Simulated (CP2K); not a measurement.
Consider formic acid monohydrate at its PBE geometry (Å).

```xyz
8

O     0.1360   -0.6430    1.2321
C     0.1536   -1.4064    0.1335
O     0.0463   -1.0042   -1.0167
O    -0.1288    1.6565   -0.2011
H     0.0189    0.3079    0.9458
H     0.2797   -2.4712    0.3985
H    -0.1375    1.0264   -0.9536
H    -0.3683    2.5340   -0.5385
```

Method: CP2K XAS_TDP, all-electron GAPW, PBEh(45%), aug-cc-pVDZ, TDA, no relativity.

Q: Predict the bright core excitations at the C K edge.

Leading lines: C2 283.26 eV. The leading line of an atom is its first one with 35 % of the strongest within 2.5 eV of its lowest line over the strength cut. 

The first six lines of each atom with a strength over 0.0015:

```csv
atom,energy (eV),states,"strength, one atom"
C2 (bonded to 2 O and H),283.26,1,0.0768
,288.00,1,0.0179
,289.34,1,0.0046
,289.59,1,0.0045
,290.76,1,0.0053
,290.93,1,0.0131
```

Lines are vertical, at one geometry, with no vibrational structure. Without a correction of the core level, line positions, and the gaps between valence and Rydberg lines, follow the share of exact exchange. At this level such K lines come out 3 to 6 eV under measured ones. These values hold no scalar relativity, about 0.1 eV for C 1s. Rydberg lines, and the discretised continuum above threshold, depend on the basis and the box. This is one low-energy arrangement of the cluster, relaxed without a dispersion correction; others exist.

The run (CP2K, core-level spectrum, PBEh(45%), all-electron, CH4O3, 8 atoms, basis aug-cc-pVDZ) took 14 s on 2 threads of Arm Neoverse V1, shared host.

[Banner, clock and machine lines of the logs are left out without a mark of their own.]

[Logs are printed without paths, hosts, clocks, repeated set-up lines and the standing remarks that a program may print on its own settings, such as how far it seeks lower states.]

[Hosts, paths, dates, database ids (printed as entryN), source tags and the programs' standing remarks are cut or masked in the printed files.]
